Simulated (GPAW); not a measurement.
## Quasiparticle gap of ZrS2 (2H monolayer) in GPAW

How does a plane-wave GW calculation on ZrS2 (2H monolayer) run from the first input to the gap?

Method: LDA and many-body steps on it, plane waves, in GPAW 26.7.0.

This is a report of a sequence of runs, with most program output left out.

### Step 1. The structure

The cell holds 3 atoms: 1 Zr and 2 S. Cell: a = 3.652 Å, b = 3.652 Å, c = 14.600 Å, α = 90.0°, β = 90.0°, γ = 120.0°. Vacuum lies along c.

Coordinates:

```
Zr S
1.0
     3.65204    0.00000    0.00000
    -1.82602    3.16276    0.00000
     0.00000    0.00000   14.60000
Zr S
1 2
Cartesian
  0.0000 2.1085 7.3000
  1.8260 1.0543 9.0829
  1.8260 1.0543 5.5171
```

The start is a generated structure, not a measured one.

### Step 2. Relaxation

This step: GPAW 26.7.0; DFT, LDA, plane waves, PAW.

Gaps follow bond lengths, so the structure is brought to rest first.

run.py

```python
import json
import numpy as np
from gpaw.mpi import world
from ase import Atoms
from ase.constraints import FixSymmetry
from ase.filters import FrechetCellFilter
from ase.optimize import BFGS
from gpaw import GPAW, PW, FermiDirac

atoms = Atoms(['Zr', 'S', 'S'],
    cell=[[3.6520437500, 0.0000000000, 0.0000000000],
      [-1.8260218750, 3.1627626632, 0.0000000000],
      [0.0000000000, 0.0000000000, 14.6000000000]],
    scaled_positions=[[0.3333333333, 0.6666666667, 0.5000000000],
      [0.6666666667, 0.3333333333, 0.6221155822],
      [0.6666666667, 0.3333333333, 0.3778844178]],
    pbc=(True, True, False))
atoms.set_constraint(FixSymmetry(atoms))
atoms.calc = GPAW(mode=PW(550),
    xc='LDA',
    kpts={'size': (9, 9, 1), 'gamma': True},
    occupations=FermiDirac(0.02),
    convergence={'density': 1e-5},
    txt='relax.txt')
steps = []
opt = BFGS(FrechetCellFilter(atoms, mask=[1, 1, 0, 0, 0, 1]), logfile='bfgs.log')
opt.attach(lambda: steps.append([atoms.get_potential_energy(), atoms.cell[:], atoms.positions.copy(), atoms.get_forces()]))
converged = opt.run(fmax=0.03, steps=50)
res = {'converged': bool(converged), 'steps': steps, 'cell': atoms.cell[:], 'frac': atoms.get_scaled_positions()}

if world.rank == 0:
    with open('result.json', 'w') as f:
        json.dump(res, f, default=lambda x: x.tolist())
```

Launch:

```
$ mpirun -n 8 gpaw python run.py
```

Wall time 21 s (8 MPI ranks of Arm Neoverse V1, shared host); peak memory 1.5 GiB; 2.7 min of CPU time.

Relaxation path:

| step | energy less that of the first step (eV) | largest force (eV/Å) |
| --- | --- | --- |
| 1 | 0.0000 | 2.9813 |
| 2 | -0.3288 | 2.5776 |
| 3 | -1.0221 | 0.3797 |
| 4 | -1.0323 | 0.1197 |
| 5 | -1.0331 | 0.0067 |

The atoms that moved most (Å):

```
atom     dx     dy      dz  length
  S3  0.000  0.000   0.223   0.223
  S2  0.000  0.000  -0.223   0.223
```

The relaxed structure:

```
Zr S
1.0
     3.48680    0.00000    0.00000
    -1.74340    3.01965    0.00000
     0.00000    0.00000   14.60000
Zr S
1 2
Direct
  0.33333 0.66667 0.50000
  0.66667 0.33333 0.60686
  0.66667 0.33333 0.39314
```

### Step 3. Ground state

The ground-state density comes first.

run.py

```python
import json
import numpy as np
from gpaw.mpi import world
from ase import Atoms
from gpaw import GPAW, PW, FermiDirac

atoms = Atoms(['Zr', 'S', 'S'],
    cell=[[3.4867965936, 0.0000000000, 0.0000000000],
      [-1.7433982968, 3.0196544278, 0.0000000000],
      [0.0000000000, 0.0000000000, 14.6000000000]],
    scaled_positions=[[0.3333333333, 0.6666666667, 0.5000000000],
      [0.6666666667, 0.3333333333, 0.6068574883],
      [0.6666666667, 0.3333333333, 0.3931425117]],
    pbc=(True, True, False))
calc = GPAW(mode=PW(450),
    xc='LDA',
    kpts={'size': (12, 12, 1), 'gamma': True},
    occupations=FermiDirac(0.001),
    nbands=-7,
    convergence={'density': 1e-6, 'bands': -3},
    maxiter=100,
    txt='gs.txt')
atoms.calc = calc
res = {'energy': atoms.get_potential_energy()}
kpts = calc.get_ibz_k_points()
res['kpts'] = kpts
res['eigenvalues'] = [calc.get_eigenvalues(kpt=k) for k in range(len(kpts))]
res['n_electrons'] = calc.get_number_of_electrons()
calc.write('gs.gpw')

if world.rank == 0:
    with open('result.json', 'w') as f:
        json.dump(res, f, default=lambda x: x.tolist())
```

Launch:

```
$ mpirun -n 8 gpaw python run.py
```

Run time: 7.8 s. Hardware: 8 MPI ranks; peak memory 1.3 GiB; 56 s of CPU time.

Numbers from this step:

| Quantity | Value |
| --- | --- |
| total energy | -21.60 eV |
| gap | 0.9006 eV |
| k of the valence top | 0.1667, -0.0833, 0 |
| k of the conduction bottom | 0.4167, 0, 0 |
| least direct gap | 1.106 eV |

The gap is indirect, with the least direct gap 0.21 eV higher.

### Step 4. Bands along the symmetry lines

Levels along a band path, at the cheap level, show where the edges lie and whether the meshes to come will hold them.

run.py

```python
import json
import numpy as np
from gpaw.mpi import world
from gpaw import GPAW

path = [[0.000000, 0.000000, 0.000000],
    [0.062500, 0.000000, 0.000000],
    [0.125000, 0.000000, 0.000000],
    [0.187500, 0.000000, 0.000000],
    [0.250000, 0.000000, 0.000000],
    [0.312500, 0.000000, 0.000000],
    [0.375000, 0.000000, 0.000000],
    [0.437500, 0.000000, 0.000000],
    [0.500000, 0.000000, 0.000000],
    [0.479167, 0.041667, 0.000000],
    [0.458333, 0.083333, 0.000000],
    [0.437500, 0.125000, 0.000000],
    [0.416667, 0.166667, 0.000000],
    [0.395833, 0.208333, 0.000000],
    [0.375000, 0.250000, 0.000000],
    [0.354167, 0.291667, 0.000000],
    [0.333333, 0.333333, 0.000000],
    [0.291667, 0.291667, 0.000000],
    [0.250000, 0.250000, 0.000000],
    [0.208333, 0.208333, 0.000000],
    [0.166667, 0.166667, 0.000000],
    [0.125000, 0.125000, 0.000000],
    [0.083333, 0.083333, 0.000000],
    [0.041667, 0.041667, 0.000000],
    [0.000000, 0.000000, 0.000000]]
calc = GPAW('gs.gpw').fixed_density(kpts=path,
    symmetry='off',
    nbands=22,
    convergence={'bands': 18},
    txt='bands.txt')
res = {}
kpts = calc.get_ibz_k_points()
res['kpts'] = kpts
res['eigenvalues'] = [calc.get_eigenvalues(kpt=k) for k in range(len(kpts))]
res['n_electrons'] = calc.get_number_of_electrons()

if world.rank == 0:
    with open('result.json', 'w') as f:
        json.dump(res, f, default=lambda x: x.tolist())
```

Launch:

```
$ mpirun -n 8 gpaw python run.py
```

Run time: 9.3 s. Hardware: 8 MPI ranks; peak memory 1.3 GiB.

This step gave:

```
gap                        : 0.8343 eV
k of the valence top       : 0.125, 0.125, 0
k of the conduction bottom : 0.375, 0, 0
least direct gap           : 1.103 eV
```

The gap is 0.834 eV, −0.066 eV from the run before at this level.

The electronic bands at the labelled points (eV, zero at the top of the highest filled band):

```csv
point,band 9,band 10,band 11,band 12,band 13,band 14,band 15,band 16
Γ,-1.58,-0.55,-0.55,-0.42,2.34,3.93,3.93,4.05
halfway,-2.09,-1.34,-1.02,-0.19,1.21,3.88,4.07,4.27
M,-2.60,-1.91,-0.53,-0.43,0.94,4.29,4.62,4.99
halfway,-2.55,-1.73,-1.40,-0.47,1.18,3.86,4.94,5.38
K,-2.63,-2.38,-1.50,-0.63,1.58,3.17,5.23,5.42
halfway,-2.30,-1.69,-1.12,-0.05,1.06,3.75,4.25,4.29
Γ,-1.58,-0.55,-0.55,-0.42,2.34,3.93,3.93,4.05
```

### Step 5. Empty states on the mesh, 12×12×1 mesh, 259 bands

The sums over transitions need many empty states on a uniform mesh; this step solves for them.

run.py

```python
import json
import numpy as np
from gpaw.mpi import world
from gpaw import GPAW

calc = GPAW('gs.gpw').fixed_density(kpts={'size': (12, 12, 1), 'gamma': True},
    parallel={'domain': 1, 'band': 1},
    txt='nscf.txt')
calc.diagonalize_full_hamiltonian(nbands=259)
calc.write('full.gpw', mode='all')
res = {}
kpts = calc.get_ibz_k_points()
res['kpts'] = kpts
res['eigenvalues'] = [calc.get_eigenvalues(kpt=k) for k in range(len(kpts))]
res['n_electrons'] = calc.get_number_of_electrons()

if world.rank == 0:
    with open('result.json', 'w') as f:
        json.dump(res, f, default=lambda x: x.tolist())
```

Launch:

```
$ mpirun -n 8 gpaw python run.py
```

Run time: 2 min. Hardware: 8 MPI ranks; peak memory 8.2 GiB; 16 min of CPU time.

Numbers from this step:

```
gap                                                           : 0.9006 eV
k of the valence top                                          : 0.1667, -0.0833, 0
k of the conduction bottom                                    : 0.4167, 0, 0
least direct gap                                              : 1.106 eV
k points computed                                             : 19
lowest point of the top converged band, above the valence top : 76.4554 eV
```

On this mesh the gap is 0.901 eV.

### Step 6. Screening and self-energy, 12×12×1 mesh, 116 bands, screening to 48 eV

G0W0 replaces the xc potential by the self-energy, built once from these orbitals. Only a window of levels is corrected, while the sums run over the empty bands that the input names.

This step: G0W0 on LDA, plane waves, PAW.

run.py

```python
import json
import numpy as np
from gpaw.mpi import world
from gpaw.response.g0w0 import G0W0

gw = G0W0('full.gpw',
    filename='gw',
    kpts=[0, 2, 6, 12],
    bands=(10, 14),
    ecut=48,
    nbands=116,
    truncation='2D',
    integrate_gamma='sphere',
    q0_correction=True,
    frequencies={'type': 'nonlinear', 'domega0': 0.15, 'omega2': 15.0},
    eta=0.1,
    nblocksmax=True)
gw.calculate()
res = {mode: {k: v for k, v in r.items() if k != 'sigma_eskwn'}
       for mode, r in gw.all_results.items()}

if world.rank == 0:
    with open('result.json', 'w') as f:
        json.dump(res, f, default=lambda x: x.tolist())
```

Launch:

```
$ mpirun -n 8 gpaw python run.py
```

It took 4.3 min on 8 MPI ranks; peak memory 3.9 GiB; 35 min of CPU time.

Numbers from this step:

| Property | Result |
| --- | --- |
| G0W0 gap on the mesh | 2.334 eV |
| least direct G0W0 gap on the computed points | 2.676 eV |
| Z at the valence top | 0.7159 |
| Z at the conduction bottom | 0.7442 |
| starting gap on the mesh | 0.9006 eV |
| k of the valence top | 0.3333, -0.1667, 0 |
| k of the conduction bottom | 0.4167, 0, 0 |

The gap on the mesh goes from 0.90 eV to 2.33 eV, a correction of +1.43 eV.

Limits: finite bands, cutoff and mesh; no spin-orbit coupling. v1 is the top filled band, c1 the lowest empty one. Levels before and after the correction, in eV, zero at the valence-band top of each column:

```
           conduction bottom  valence top
Kohn-Sham               0.90         0.00
     G0W0               2.33         0.00
```

```
                         level  energy (eV)
Kohn-Sham  (0.333 -0.167 0) v2       -1.085
Kohn-Sham  (0.333 -0.167 0) v1       -0.010
Kohn-Sham  (0.333 -0.167 0) c1        1.096
Kohn-Sham  (0.333 -0.167 0) c2        3.786
Kohn-Sham       (0.417 0 0) v2       -0.552
Kohn-Sham       (0.417 0 0) v1       -0.367
Kohn-Sham       (0.417 0 0) c1        0.901
Kohn-Sham       (0.417 0 0) c2        4.217
     G0W0  (0.333 -0.167 0) v2       -0.982
     G0W0  (0.333 -0.167 0) v1        0.000
     G0W0  (0.333 -0.167 0) c1        2.697
     G0W0  (0.333 -0.167 0) c2        5.552
     G0W0       (0.417 0 0) v2       -0.449
     G0W0       (0.417 0 0) v1       -0.342
     G0W0       (0.417 0 0) c1        2.334
     G0W0       (0.417 0 0) c2        6.174
```

### Step 7. Where the time went

Times are wall times on 8 MPI ranks of Arm Neoverse V1, shared host, good to a factor of about two.

| step | time | share | memory (GiB) |
| --- | --- | --- | --- |
| relaxation | 21 s | 5 % | 1.5 |
| ground state | 7.8 s | 2 % | 1.3 |
| bands along the symmetry lines | 9.3 s | 2 % | 1.3 |
| empty states on the mesh | 2 min | 29 % | 8.2 |
| screening and self-energy | 4.3 min | 62 % | 3.9 |

### Step 8. Outcome

```json
{
  "LDA gap": "0.83 eV, indirect",
  "G0W0 gap on the mesh": "2.33 eV",
  "G0W0 gap over the zone (rigid shift)": "2.27 eV",
  "GW settings": "12×12×1 mesh, 116 bands, screening to 48 eV, full frequency, Hilbert transform",
  "known limits": "not at the basis limit; no spin-orbit coupling"
}
```

In words: G0W0 moves the gap on the mesh from 0.90 eV to 2.33 eV (+1.43 eV), with Z of 0.72 and 0.74 at the edges. The mesh misses the band edges by 0.07 eV in all; a rigid shift gives 2.27 eV for the zone. The dearest step here is «screening and self-energy». Bands and cutoff are finite, so the gap is not at the basis limit. The miss can reach some tenths of an eV and take either sign; the mesh is an error of its own. These stock PAW sets were not made for GW. A denser mesh or path gives a starting gap of 0.83 eV: the GW mesh misses a band edge, so its gaps are not the fundamental one. The many-body steps are scalar-relativistic: spin-orbit coupling is not in them.

[Paths, hosts, dates, memory and timing lines, banners, echoed tables and standing remarks are left out of the program output.]

[Logs are printed without paths, hosts, clocks, repeated set-up lines and the standing remarks that a program may print on its own settings, such as how far it seeks lower states.]

[Runs of the session that timed out or met a known fault of the program may be left out.]

[Hosts, paths, dates, database ids (printed as entryN), source tags and the programs' standing remarks are cut or masked in the printed files.]
